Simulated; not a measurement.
## Br on Ni(111): change of the work function

Wanted: Δφ(θ) for Br/Ni(111), starting from the fcc site.

Method: plane-wave DFT, PBE, built-in PAW.

Report form: the programs' logs are mostly left out.

### Step 1. Set-up

The cell holds 4 atoms: 4 Ni. Cell: a = 2.489 Å, b = 2.489 Å, c = 24.097 Å, α = 90.0°, β = 90.0°, γ = 60.0°. Vacuum lies along c.

### Step 2. The clean slab

The bare slab comes first, as the zero from which every change is counted. The two lowest layers are held at bulk places and the upper ones relax. The dipole correction removes the false field that a one-sided slab makes across the periodic vacuum, so each face gets a flat vacuum level of its own.

The input, input.yaml:

```yaml
crystal:
  lattice:
    - [2.4890158698, 0.0, 0.0]
    - [1.2445079349, 2.1555509736, 0.0]
    - [0.0, 0.0, 24.0968188426]
  atoms:
    - { symbol: Ni, position: [0.0, 0.0, 0.3734932839], spin: 0.7 }
    - { symbol: Ni, position: [0.3333333333, 0.3333333333, 0.4578310946], spin: 0.7 }
    - { symbol: Ni, position: [0.6666666667, 0.6666666667, 0.5421689054], spin: 0.7 }
    - { symbol: Ni, position: [0.0, 0.0, 0.6265067161], spin: 0.7 }
magnetization:
  spin_polarized: true
kpoints:
  mp_grid: { grid: [12, 12, 1] }
hamiltonian:
  xc: pbe
scf:
  occupations: { method: fermi_dirac, width: 0.1 }
  convergence: { dr2_threshold: 1.0e-08 }
efield:
  axis: 3
  dipole_correction: true
  ramp_position: 0.97
  ramp_width: 0.06
relax:
  f_tol: 0.02
  max_steps: 60
  constraints: [{ sites: [0, 1] }]
output:
  write_potential: true
  write_density: true
  volumetric_format: npy
```

Started as:

```
$ dft run input.yaml --threads 4 --pin off --max-ram 16384MiB --backend cpu --events-out ev --progress --plain --runs-dir out
```

Elapsed: 29 s, on 4 threads of Arm Neoverse V1, shared host; peak memory 0.54 GiB; 1.9 min of CPU time.

The steps of the relaxation:

```
step  energy less that of the first step (eV)  largest force component (eV/Å)
   1                                   0.0000                          0.1468
   2                                  -0.0014                          0.0868
   3                                  -0.0021                          0.0025
```

Forces are held to the 6 operations that the run works with; a distortion that breaks them can't arise in this run.

The atoms that moved most (Å):

```
atom     dx     dy      dz  length
 Ni4  0.000  0.000  -0.034   0.034
 Ni3  0.000  0.000  -0.007   0.007
```

The relaxed structure:

```xyz
4
Lattice="2.4890 0.0000 0.0000 1.2445 2.1556 0.0000 0.0000 0.0000 24.0968" Properties=species:S:1:pos:R:3
Ni    0.0000    0.0000    9.0000
Ni    1.2445    0.7185   11.0323
Ni    2.4890    1.4370   13.0578
Ni    0.0000    0.0000   15.0630
```

Numbers from this step:

- energy at zero smearing: -23357.5774 eV
- total moment: 2.660 μB
- site moments: 0.6971, 0.7155, 0.7170, 0.7006 μB
- work function, upper face: 5.072 eV
- dipole along the normal: 3.00e-4 e·Å

Running mean over 2.032 Å of the planar mean; the ramp of the sawtooth is left out. Table of electron's electrostatic potential energy less the Fermi level by z:

z (Å), electron's electrostatic potential energy less the Fermi level (eV) and a bar from the least value:
```
      3.0        5.1 ##############################
      3.5        5.1 ##############################
      4.0        5.1 ##############################
      4.5        5.1 ##############################
      5.0        5.1 ##############################
      5.5        5.1 ##############################
      6.0        5.0 ##############################
      6.5        4.9 ##############################
      7.0        4.4 #############################
      7.5        2.2 #########################
      8.0       -3.2 ##############
      8.5       -8.4 ####
      9.0      -10.0 #
      9.5      -10.3 #
     10.0      -10.3 #
     10.5      -10.4 #
     11.0      -10.4 
     11.5      -10.4 
     12.0      -10.5 
     12.5      -10.5 
     13.0      -10.4 
     13.5      -10.5 
     14.0      -10.6 
     14.5      -10.5 
     15.0      -10.2 #
     15.5       -8.8 ####
     16.0       -4.0 #############
     16.5        1.7 ########################
     17.0        4.3 ############################
     17.5        4.9 ##############################
     18.0        5.0 ##############################
     18.5        5.1 ##############################
     19.0        5.1 ##############################
     19.5        5.1 ##############################
     20.0        5.1 ##############################
     20.5        5.1 ##############################
     21.0        5.1 ##############################
```

Site moment by atom:

```
atom  site moment (μB)
 Ni1             0.697
 Ni2             0.716
 Ni3             0.717
 Ni4             0.701
```

The relaxation took 3 steps and lowered the energy by 0.0021 eV; the largest force on the free atoms ends at 0.0025 eV/Å.

The work function of the upper face is 5.07 eV.

### Step 3. The covered slab, k-mesh 4×4×1, coverage 0.111 ML

System of this step: Br/Ni(111). The cell holds 37 atoms: 36 Ni and 1 Br. Cell: a = 7.467 Å, b = 7.467 Å, c = 26.125 Å, α = 90.0°, β = 90.0°, γ = 60.0°. Vacuum lies along c.

The clean slab as it ended is repeated in the plane and the adsorbate is set on one face; the cell's size fixes the coverage, and the k-mesh shrinks with it to keep the sampling density about even. Adsorbate and upper layers relax, since the dipole depends on the height.

The input, input.yaml:

```yaml
crystal:
  lattice:
    - [7.4670476093, 0.0, 0.0]
    - [3.7335238046, 6.4666529209, 0.0]
    - [0.0, 0.0, 26.1247876544]
  atoms:
    - { symbol: Ni, position: [0.0, 0.0, 0.3445004078], spin: 0.7 }
    - { symbol: Ni, position: [0.1111111111, 0.1111111111, 0.4222913921], spin: 0.72 }
    - { symbol: Ni, position: [0.2222222222, 0.2222222222, 0.4998236711], spin: 0.72 }
    - { symbol: Ni, position: [0.0, 0.0, 0.5765775566], spin: 0.7 }
    - { symbol: Ni, position: [0.0, 0.3333333333, 0.3445004078], spin: 0.7 }
    - { symbol: Ni, position: [0.1111111111, 0.4444444444, 0.4222913921], spin: 0.72 }
    - { symbol: Ni, position: [0.2222222222, 0.5555555556, 0.4998236711], spin: 0.72 }
    - { symbol: Ni, position: [0.0, 0.3333333333, 0.5765775566], spin: 0.7 }
[... 25 atom lines left out ...]
    - { symbol: Ni, position: [0.7777777778, 0.7777777778, 0.4222913921], spin: 0.72 }
    - { symbol: Ni, position: [0.8888888889, 0.8888888889, 0.4998236711], spin: 0.72 }
    - { symbol: Ni, position: [0.6666666667, 0.6666666667, 0.5765775566], spin: 0.7 }
    - { symbol: Br, position: [0.1111111111, 0.1111111111, 0.6554995922] }
magnetization:
  spin_polarized: true
kpoints:
  mp_grid: { grid: [4, 4, 1] }
hamiltonian:
  xc: pbe
scf:
  occupations: { method: fermi_dirac, width: 0.1 }
  convergence: { dr2_threshold: 1.0e-08 }
efield:
  axis: 3
  dipole_correction: true
  ramp_position: 0.97
  ramp_width: 0.06
relax:
  f_tol: 0.02
  max_steps: 60
  constraints:
    - { sites: [0, 1, 4, 5, 8, 9, 12, 13, 16, 17, 20, 21, 24, 25, 28, 29, 32, 33] }
output:
  write_potential: true
  write_density: true
  volumetric_format: npy
```

Wall time 24 min (4 threads); peak memory 9.9 GiB; 1.5 h of CPU time.

Relaxation path:

```
step  energy less that of the first step (eV)  largest force component (eV/Å)
   1                                   0.0000                          0.5439
   2                                  -0.0498                          0.3367
   3                                  -0.0927                          0.0246
   4                                  -0.0928                          0.0051
```

Forces are held to the 6 operations that the run works with; a distortion that breaks them can't arise in this run.

The atoms that moved most (Å):

```
atom      dx      dy      dz  length
Br37   0.000   0.000  -0.098   0.098
 Ni8   0.000   0.046   0.045   0.065
Ni16   0.040  -0.023   0.045   0.065
 Ni4  -0.040  -0.023   0.045   0.065
Ni32  -0.020   0.011  -0.020   0.030
Ni24   0.000  -0.023  -0.020   0.030
Ni20   0.020   0.011  -0.020   0.030
Ni35   0.012   0.007   0.011   0.018
```

The relaxed structure:

```xyz
37
Lattice="7.4670 0.0000 0.0000 3.7335 6.4667 0.0000 0.0000 0.0000 26.1248" Properties=species:S:1:pos:R:3
Ni    0.0000    0.0000    9.0000
Ni    1.2445    0.7185   11.0323
Ni    2.4832    1.4337   13.0606
Ni   -0.0399   -0.0231   15.1083
Ni    1.2445    2.1556    9.0000
Ni    2.4890    2.8741   11.0323
Ni    3.7317    3.5936   13.0476
Ni    1.2445    2.2017   15.1083
Ni    2.4890    4.3111    9.0000
Ni    3.7335    5.0296   11.0323
Ni    4.9780    5.7549   13.0606
Ni    2.4871    4.3122   15.0493
Ni    2.4890    0.0000    9.0000
Ni    3.7335    0.7185   11.0323
Ni    4.9780    1.4349   13.0476
Ni    2.5290   -0.0231   15.1083
Ni    3.7335    2.1556    9.0000
Ni    4.9780    2.8741   11.0323
Ni    6.2244    3.5936   13.0476
Ni    3.7533    2.1669   15.0429
Ni    4.9780    4.3111    9.0000
Ni    6.2225    5.0296   11.0323
Ni    7.4551    5.7550   13.0692
Ni    4.9780    4.2883   15.0429
Ni    4.9780    0.0000    9.0000
Ni    6.2225    0.7185   11.0323
Ni    7.4729    1.4337   13.0606
Ni    4.9780   -0.0022   15.0493
Ni    6.2225    2.1556    9.0000
Ni    7.4670    2.8741   11.0323
Ni    8.7116    3.5788   13.0692
Ni    6.2028    2.1669   15.0429
Ni    7.4670    4.3111    9.0000
Ni    8.7116    5.0296   11.0323
Ni    9.9680    5.7550   13.0692
Ni    7.4689    4.3122   15.0493
Br    1.2445    0.7185   17.0265
```

Numbers from this step:

```
energy at zero smearing        : -213003.1538 eV
total moment                   : 23.92 μB
work function, upper face      : 4.842 eV
work function, lower face      : 5.081 eV
dipole along the normal        : 0.06361 e·Å
step between the vacuum levels : -0.2384 eV
```

Running mean over 2.032 Å of the planar mean; the ramp of the sawtooth is left out. Electron's electrostatic potential energy less the Fermi level against z:

z (Å), electron's electrostatic potential energy less the Fermi level (eV) and a bar from the least value:
```
      3.5        5.1 ##############################
      4.0        5.1 ##############################
      4.5        5.1 ##############################
      5.0        5.1 ##############################
      5.5        5.1 ##############################
      6.0        5.0 ##############################
      6.5        4.9 ##############################
      7.0        4.4 #############################
      7.5        2.2 #########################
      8.0       -3.2 ##############
      8.5       -8.4 ####
      9.0      -10.1 #
      9.5      -10.3 #
     10.0      -10.3 #
     10.5      -10.3 #
     11.0      -10.4 
     11.5      -10.4 
     12.0      -10.5 
     12.5      -10.4 
     13.0      -10.4 
     13.5      -10.5 
     14.0      -10.6 
     14.5      -10.5 
     15.0      -10.2 #
     15.5       -9.2 ###
     16.0       -5.2 ##########
     16.5       -0.3 ####################
     17.0        2.0 ########################
     17.5        2.8 ##########################
     18.0        3.6 ###########################
     18.5        4.4 #############################
     19.0        4.8 #############################
     19.5        4.8 ##############################
     20.0        4.8 ##############################
     20.5        4.8 ##############################
     21.0        4.8 ##############################
     21.5        4.8 ##############################
     22.0        4.8 ##############################
     22.5        4.8 ##############################
     23.0        4.8 ##############################
```

Site moment by element, in μB:

```
element  atoms   mean  spread (r.m.s.)  least  largest
     Ni     36  0.705            0.028  0.629    0.740
     Br      1  0.052            0.000  0.052    0.052
```

The atoms farthest from the mean of their element:

```
atom          x, y, z (Å)  site moment (μB)
Ni16   2.53, -0.02, 15.11             0.629
 Ni4  -0.04, -0.02, 15.11             0.629
 Ni8    1.24, 2.20, 15.11             0.629
Ni34    8.71, 5.03, 11.03             0.667
Ni28    4.98, 0.00, 15.05             0.740
Ni36    7.47, 4.31, 15.05             0.740
Ni12    2.49, 4.31, 15.05             0.740
Ni11    4.98, 5.75, 13.06             0.726
```

The relaxation took 4 steps and lowered the energy by 0.093 eV; the largest force on the free atoms ends at 0.0051 eV/Å.

The covered face has 4.84 eV, -0.23 eV against the clean one; the bare back face has moved by -0.00 eV, a measure of how thin the slab is.

(Continued in part 2 of 3.)

[Logs are printed without paths, hosts, clocks, repeated set-up lines and the standing remarks that a program may print on its own settings, such as how far it seeks lower states.]

[Hosts, paths, dates, database ids (printed as entryN), source tags and the programs' standing remarks are cut or masked in the printed files.]

[Maps of the electrostatic potential energy from the program leave out the sawtooth potential of an applied field or a dipole correction, so their vacuum need not be flat; planar profiles and work functions include it.]
